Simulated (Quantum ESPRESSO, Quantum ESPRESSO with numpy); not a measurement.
# LaSb (invented, zincblende type): band edges, effective masses and transport, part 2 of 2

Aim: where do the bands of LaSb (invented, zincblende type) have their extrema, how heavy are electrons and holes, and what Seebeck coefficient follows?

Quantum ESPRESSO 7.5; DFT PBE, scalar-relativistic, plane waves, GBRV ultrasoft pseudopotentials.

So far. Step 6 (Bands along a path): The path shows a direct gap of 1.31 eV (valence top at W, conduction bottom at W). Step 9 (Curvature at the band edges): The refined gap is 1.308 eV, 22 meV under the value on the ground-state mesh, which misses an extremum. Spin–orbit coupling is left out, and with these heavy atoms it can move the edges and change the masses.

## (10) Boltzmann transport at constant relaxation time

The bands are interpolated by star functions and summed on a fine mesh. With rigid bands and one relaxation time τ, the Seebeck coefficient is free of τ and the conductivities scale with it.

This step: DFT PBE, scalar-relativistic, plane waves, GBRV ultrasoft pseudopotentials (Quantum ESPRESSO with numpy post-processing).

This step gave:

- hole density-of-states mass at 300 K: 6.61 m_e, all valleys
- electron density-of-states mass at 300 K: 6.75 m_e, all valleys; rough where light
- gap used: 1.308 eV

Rigid bands, constant relaxation time; rows that the mesh does not resolve are left out; x, y and z agree. Transport, by row, the first 40 of 48 rows:

| T (K) | doping (cm^-3, + holes) | mu - E_VBM (eV) | S x (uV/K) | sigma/tau x (1/(Ω m s)) | kappa_e/tau x (W/(m K s)) | S² sigma/tau x (W/(m K² s)) | R_H, B along z (cm³/C) | Lorenz number (1e-8 V²/K²) | conductivity mass (m_e) | minority/majority carriers | mean S with tau ~ 1/DOS (uV/K) |
| --- | --- | --- | --- | --- | --- | --- | --- | --- | --- | --- | --- |
| 300 | -1.00e21 | 1.346 | -151.1 | 1.82e19 | 8.73e13 | 4.15e11 | -0.00389 | 1.6 | 1.55 | 1.00e-23 | -159.8 |
| 300 | -3.00e20 | 1.303 | -248.9 | 5.73e18 | 2.60e13 | 3.55e11 | -0.0134 | 1.51 | 1.48 | 1.80e-22 | -234.6 |
| 300 | -1.00e20 | 1.272 | -341 | 1.94e18 | 8.72e12 | 2.26e11 | -0.0408 | 1.49 | 1.45 | 1.80e-21 | -317.2 |
| 300 | -3.00e19 | 1.239 | -443.7 | 5.87e17 | 2.62e12 | 1.16e11 | -0.137 | 1.49 | 1.44 | 2.10e-20 | -416.2 |
| 300 | -1.00e19 | 1.211 | -538.1 | 1.96e17 | 8.76e11 | 5.68e10 | -0.41 | 1.49 | 1.44 | 2.00e-19 | -509.5 |
| 300 | -3.00e18 | 1.179 | -641.7 | 5.89e16 | 2.63e11 | 2.43e10 | -1.37 | 1.49 | 1.44 | 2.20e-18 | -612.7 |
| 300 | -1.00e18 | 1.151 | -736.4 | 1.96e16 | 8.76e10 | 1.06e10 | -4.11 | 1.49 | 1.44 | 2.00e-17 | -707.3 |
| 300 | -1.00e17 | 1.091 | -934.8 | 1.96e15 | 8.76e9 | 1.72e9 | -41.1 | 1.49 | 1.43 | 2.00e-15 | -905.6 |
| 300 | 1.00e17 | 0.2161 | 912.7 | 2.60e15 | 1.13e10 | 2.17e9 | 49.3 | 1.44 | 1.08 | 2.00e-15 | 894.8 |
| 300 | 1.00e18 | 0.1565 | 714.3 | 2.60e16 | 1.13e11 | 1.33e10 | 4.93 | 1.44 | 1.08 | 2.00e-17 | 696.4 |
| 300 | 3.00e18 | 0.1281 | 619.7 | 7.81e16 | 3.38e11 | 3.00e10 | 1.64 | 1.44 | 1.08 | 2.20e-18 | 601.8 |
| 300 | 1.00e19 | 0.0968 | 516 | 2.60e17 | 1.13e12 | 6.93e10 | 0.493 | 1.45 | 1.08 | 1.90e-19 | 498.2 |
| 300 | 3.00e19 | 0.0679 | 421.4 | 7.80e17 | 3.39e12 | 1.38e11 | 0.164 | 1.45 | 1.08 | 2.10e-20 | 404 |
| 300 | 1.00e20 | 0.0352 | 318.1 | 2.59e18 | 1.14e13 | 2.62e11 | 0.0493 | 1.47 | 1.09 | 1.80e-21 | 301.8 |
| 300 | 3.00e20 | 0.0022 | 224.7 | 7.67e18 | 3.50e13 | 3.87e11 | 0.0165 | 1.52 | 1.1 | 1.70e-22 | 211.1 |
| 300 | 1.00e21 | -0.046 | 126 | 2.45e19 | 1.25e14 | 3.89e11 | 0.00501 | 1.7 | 1.15 | 7.80e-24 | 116.8 |
| 600 | -1.00e21 | 1.316 | -198.7 | 1.74e19 | 1.41e14 | 6.86e11 | -0.00355 | 1.35 | 1.62 | 9.20e-12 | -213.5 |
| 600 | -3.00e20 | 1.242 | -302.9 | 5.30e18 | 4.08e13 | 4.87e11 | -0.0122 | 1.28 | 1.59 | 1.30e-10 | -314.1 |
| 600 | -1.00e20 | 1.182 | -397.6 | 1.78e18 | 1.35e13 | 2.81e11 | -0.0369 | 1.26 | 1.58 | 1.20e-9 | -407.2 |
| 600 | -3.00e19 | 1.119 | -501.4 | 5.35e17 | 4.03e12 | 1.34e11 | -0.123 | 1.26 | 1.58 | 1.40e-8 | -510.3 |
| 600 | -1.00e19 | 1.061 | -596 | 1.78e17 | 1.34e12 | 6.34e10 | -0.37 | 1.25 | 1.58 | 1.30e-7 | -604.8 |
| 600 | -3.00e18 | 0.9991 | -699.8 | 5.35e16 | 4.03e11 | 2.62e10 | -1.24 | 1.26 | 1.58 | 1.40e-6 | -708.4 |
| 600 | -1.00e18 | 0.9422 | -794.4 | 1.78e16 | 1.35e11 | 1.13e10 | -3.71 | 1.26 | 1.58 | 1.30e-5 | -803.1 |
| 600 | -1.00e17 | 0.8232 | -988.5 | 1.79e15 | 2.49e10 | 1.75e9 | -36.8 | 2.32 | 1.58 | 0.0013 | -996.9 |
| 600 | 1.00e17 | 0.4786 | 971.1 | 2.33e15 | 2.72e10 | 2.20e9 | 51.4 | 1.94 | 1.21 | 0.0013 | 957.2 |
| 600 | 1.00e18 | 0.3596 | 775.3 | 2.33e16 | 1.85e11 | 1.40e10 | 5.16 | 1.32 | 1.21 | 1.30e-5 | 761.1 |
| 600 | 3.00e18 | 0.3027 | 680.6 | 6.98e16 | 5.51e11 | 3.23e10 | 1.72 | 1.32 | 1.21 | 1.40e-6 | 666.5 |
| 600 | 1.00e19 | 0.2403 | 576.9 | 2.33e17 | 1.84e12 | 7.74e10 | 0.516 | 1.32 | 1.21 | 1.30e-7 | 562.8 |
| 600 | 3.00e19 | 0.1831 | 482.2 | 6.97e17 | 5.52e12 | 1.62e11 | 0.172 | 1.32 | 1.21 | 1.40e-8 | 468.2 |
| 600 | 1.00e20 | 0.1195 | 378.6 | 2.32e18 | 1.85e13 | 3.32e11 | 0.0517 | 1.33 | 1.22 | 1.20e-9 | 364.6 |
| 600 | 3.00e20 | 0.0586 | 284.2 | 6.89e18 | 5.61e13 | 5.56e11 | 0.0173 | 1.36 | 1.23 | 1.30e-10 | 270.5 |
| 600 | 1.00e21 | -0.0184 | 181.7 | 2.22e19 | 1.94e14 | 7.33e11 | 0.00526 | 1.45 | 1.27 | 8.50e-12 | 168.4 |
| 900 | -1.00e21 | 1.276 | -222.2 | 1.67e19 | 1.78e14 | 8.23e11 | -0.00327 | 1.18 | 1.69 | 1.20e-7 | -234.6 |
| 900 | -3.00e20 | 1.17 | -327.5 | 5.07e18 | 5.18e13 | 5.44e11 | -0.0112 | 1.14 | 1.67 | 1.60e-6 | -339.5 |
| 900 | -1.00e20 | 1.081 | -422.6 | 1.70e18 | 1.72e13 | 3.03e11 | -0.0339 | 1.13 | 1.66 | 1.50e-5 | -434.3 |
| 900 | -3.00e19 | 0.9867 | -526.1 | 5.10e17 | 5.43e12 | 1.41e11 | -0.113 | 1.18 | 1.66 | 1.70e-4 | -537.8 |
| 900 | -1.00e19 | 0.9013 | -617.6 | 1.70e17 | 2.65e12 | 6.50e10 | -0.337 | 1.73 | 1.66 | 0.0016 | -629.5 |
| 900 | -3.00e18 | 0.809 | -687.2 | 5.29e16 | 3.56e12 | 2.50e10 | -1.03 | 7.48 | 1.63 | 0.017 | -700.8 |
| 900 | -1.00e18 | 0.7324 | -576.5 | 2.22e16 | 7.44e12 | 7.38e9 | -1.6 | 37.2 | - | 0.12 | -599.3 |
| 900 | -1.00e17 | 0.6603 | -14 | 1.49e16 | 1.09e13 | 2940000 | 1.76 | 81.1 | - | 0.78 | -51.8 |

Mean of the diagonal. Seebeck coefficient against p-type doping:

| p-type doping (cm^-3) | 300 K (μV/K) | 600 K (μV/K) | 900 K (μV/K) |
| --- | --- | --- | --- |
| 1.0e17 | 913 | 971 | 186 |
| 1.0e18 | 714 | 775 | 638 |
| 3.0e18 | 620 | 681 | 689 |
| 1.0e19 | 516 | 577 | 608 |
| 3.0e19 | 421 | 482 | 516 |
| 1.0e20 | 318 | 379 | 412 |
| 3.0e20 | 225 | 284 | 318 |
| 1.0e21 | 126 | 182 | 214 |

The density of states has structure finer than the step of the table below, so its rows give means over 0.1 eV, whole bins alone (the curve runs from -1.5 to 2.8 eV). Peaks (eV: height): -1.26: 7.92, -0.68: 10.5, 2.18: 26.9, 2.26: 51.1, 2.30: 44.0, 2.40: 58.9.

Density of states against energy, zero at the valence-band maximum; means over each step:

| energy (eV) | density of states (states/eV/cell) |
| --- | --- |
| -1.4 | 2.46 |
| -1.3 | 4.62 |
| -1.2 | 5.49 |
| -1.1 | 3.28 |
| -1.0 | 1.21 |
| -0.9 | 1.82 |
| -0.8 | 4.66 |
| -0.7 | 8.98 |
| -0.6 | 6.31 |
| -0.5 | 4.77 |
| -0.4 | 3.90 |
| -0.3 | 3.30 |
| -0.2 | 2.85 |
| -0.1 | 2.48 |
| 0.0 | 0.902 |
| 0.1 | 0 |
| 0.2 | 0 |
| 0.3 | 0 |
| 0.4 | 0 |
| 0.5 | 0 |
| 0.6 | 0 |
| 0.7 | 0 |
| 0.8 | 0 |
| 0.9 | 0 |
| 1.0 | 0 |
| 1.1 | 0 |
| 1.2 | 0 |
| 1.3 | 0.713 |
| 1.4 | 3.10 |
| 1.5 | 2.18 |
| 1.6 | 2.05 |
| 1.7 | 2.08 |
| 1.8 | 2.28 |
| 1.9 | 2.71 |
| 2.0 | 3.20 |
| 2.1 | 7.99 |
| 2.2 | 22.8 |
| 2.3 | 38.2 |
| 2.4 | 38.7 |
| 2.5 | 0 |

Settings: bands on 16×16×16 points, 940 star functions (5 a point), sums on 99×99×99; no shift of the gap.

The thermal density-of-states mass of electrons, 6.8 mₑ, differs from 4.5 mₑ from the curvature and the valley count: further valleys within a few kT add their states.

## (11) What came out

| Item | Value |
| --- | --- |
| gap | 1.308 eV, direct |
| valence-band maximum | W |
| conduction-band minimum | W |
| electron masses (mₑ) | 0.765, 0.765, 4.37 |
| electron valleys | 6 |
| hole masses (mₑ) | 0.653, 0.653, 14 |
| hole valleys | 6 |
| Seebeck coefficient at 300 K, n-type 1e19 cm⁻³ (x, y, z) | -538, -538, -538 µV/K |
| Seebeck coefficient at 300 K, p-type 1e19 cm⁻³ (x, y, z) | 516, 516, 516 µV/K |

In words: LaSb (invented, zincblende type) has a direct gap of 1.31 eV at this level, from W to W, with conductivity masses of 1.1 mₑ (from the curvature) for electrons and 0.96 mₑ for holes. The thermal electron mass at 300 K is 1.4 mₑ, far from the curvature value, so the band is not a simple parabola over kT or further valleys take part. The conduction valley is strongly anisotropic: its heaviest mass is 5.7 times its lightest. A second conduction valley lies only 0.050 eV higher, within a few kT at 300 K, so it holds a share of the electrons that grows with its mass, and the mass of the lowest valley alone does not describe them. At 1e20 cm⁻³ and 300 K the power factor over τ is larger for holes, by a factor of 1.2; equal relaxation times are assumed, which favours heavy bands. At low doping and high temperature, carriers excited across this gap cut the Seebeck coefficient and raise the Lorenz number. Between 1e17 and 1e18 cm⁻³ the Seebeck coefficient of holes falls by 198 µV/K, the (k/e) ln 10 = 198 µV/K a decade of a non-degenerate gas. At 300 K and 1e18 cm⁻³ the holes give a Lorenz number of 1.44e-8 V²/K², against 1.86e-8 for one parabolic band: bands that are flat along one direction or narrow against kT pull it down (1.49e-8 in two dimensions). At 300 K and 1e18 cm⁻³ the electrons give a Lorenz number of 1.49e-8 V²/K², against 1.86e-8 for one parabolic band: bands that are flat along one direction or narrow against kT pull it down (1.49e-8 in two dimensions). Semilocal functionals usually give gaps that are too small, and light masses that are too light along with them. Spin–orbit coupling is left out, which can shift and split bands of the heavier elements. The structure was built on a prototype and is not known to exist; its stability against other structures was not tested.

Wall times in the study that this comes from, which may hold more runs than are used here (Quantum ESPRESSO's pw.x, PBE, LaSb, 2 atoms, cutoff 40 Ry), all on 4 MPI ranks of AMD EPYC 7R13 (Zen 3), shared host:

| run | k-mesh | dense mesh | runs | wall time |
| --- | --- | --- | --- | --- |
| SCF | 4×4×4 | – | 1 | 11 s |
| cell relaxation | 6×6×6 | – | 1 | 2.2 min |
| SCF | 6×6×6 | – | 1 | 10 s |
| states at fixed density | 16×16×16 | 16×16×16 | 1 | 22 s |
| bands at fixed density | – | – | 4 | 6.8 to 28 s each |

Each time is that of one step. Some steps read the files of earlier runs, which need not all be listed here.

[Hosts, paths, dates, database ids (printed as entryN), source tags and the programs' standing remarks are cut or masked in the printed files.]
